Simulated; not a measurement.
Entries from a set of simulations; values are calculated unless marked as measured.

## A hypothetical structure for Te3P4

The structure is monoclinic, space group C2/m (No. 12). Conventional cell: a = 13.232 Å, b = 3.956 Å, c = 6.240 Å, α = 90.00°, β = 100.83°, γ = 90.00°. Nearest to Te lie 6 P at 2.77 to 2.85 Å. Nearest to Te lie 3 P at 2.59 to 2.79 Å. P has 5 Te at 2.59 to 2.85 Å nearest. Nearest to P lie 1 P at 2.08 Å and 1 Te at 2.77 Å. Farther neighbours and most contacts between anions are not listed.

- method: DFT, PBEsol, plane-wave PAW, files of the set soft_1, scalar-relativistic, no spin, cell and ions relaxed at zero pressure; PAW set soft_1 (and 1 further level or step)
- program: unnamed code
- settings of one run: cutoff 420 eV, 8×8×4 k-mesh, Fermi-Dirac occupations, smearing width 0.05 eV, PAW set soft 1
- cost: 2 runs, 3.4 min in all on 4 threads of Arm Neoverse V2, shared host (the runs of this entry)
- notes: Bands cross the Fermi level, so it is a metal or semimetal at this level. Spin-orbit coupling is left out, which can matter for elements this heavy.
- space group, relaxed: C2/m
- conventional cell: a = 13.232, b = 3.956, c = 6.240 Å; α = 90.0°, β = 100.8°, γ = 90.0°
- volume per atom: 22.91 Å³ (guess 22.39)

Te3P4 relaxes to C2/m with a = 13.232, b = 3.956 and c = 6.240 Å. The guessed volume was 2 % too small.

[Hosts, paths, dates, database ids (printed as entryN), source tags and the programs' standing remarks are cut or masked in the printed files.]
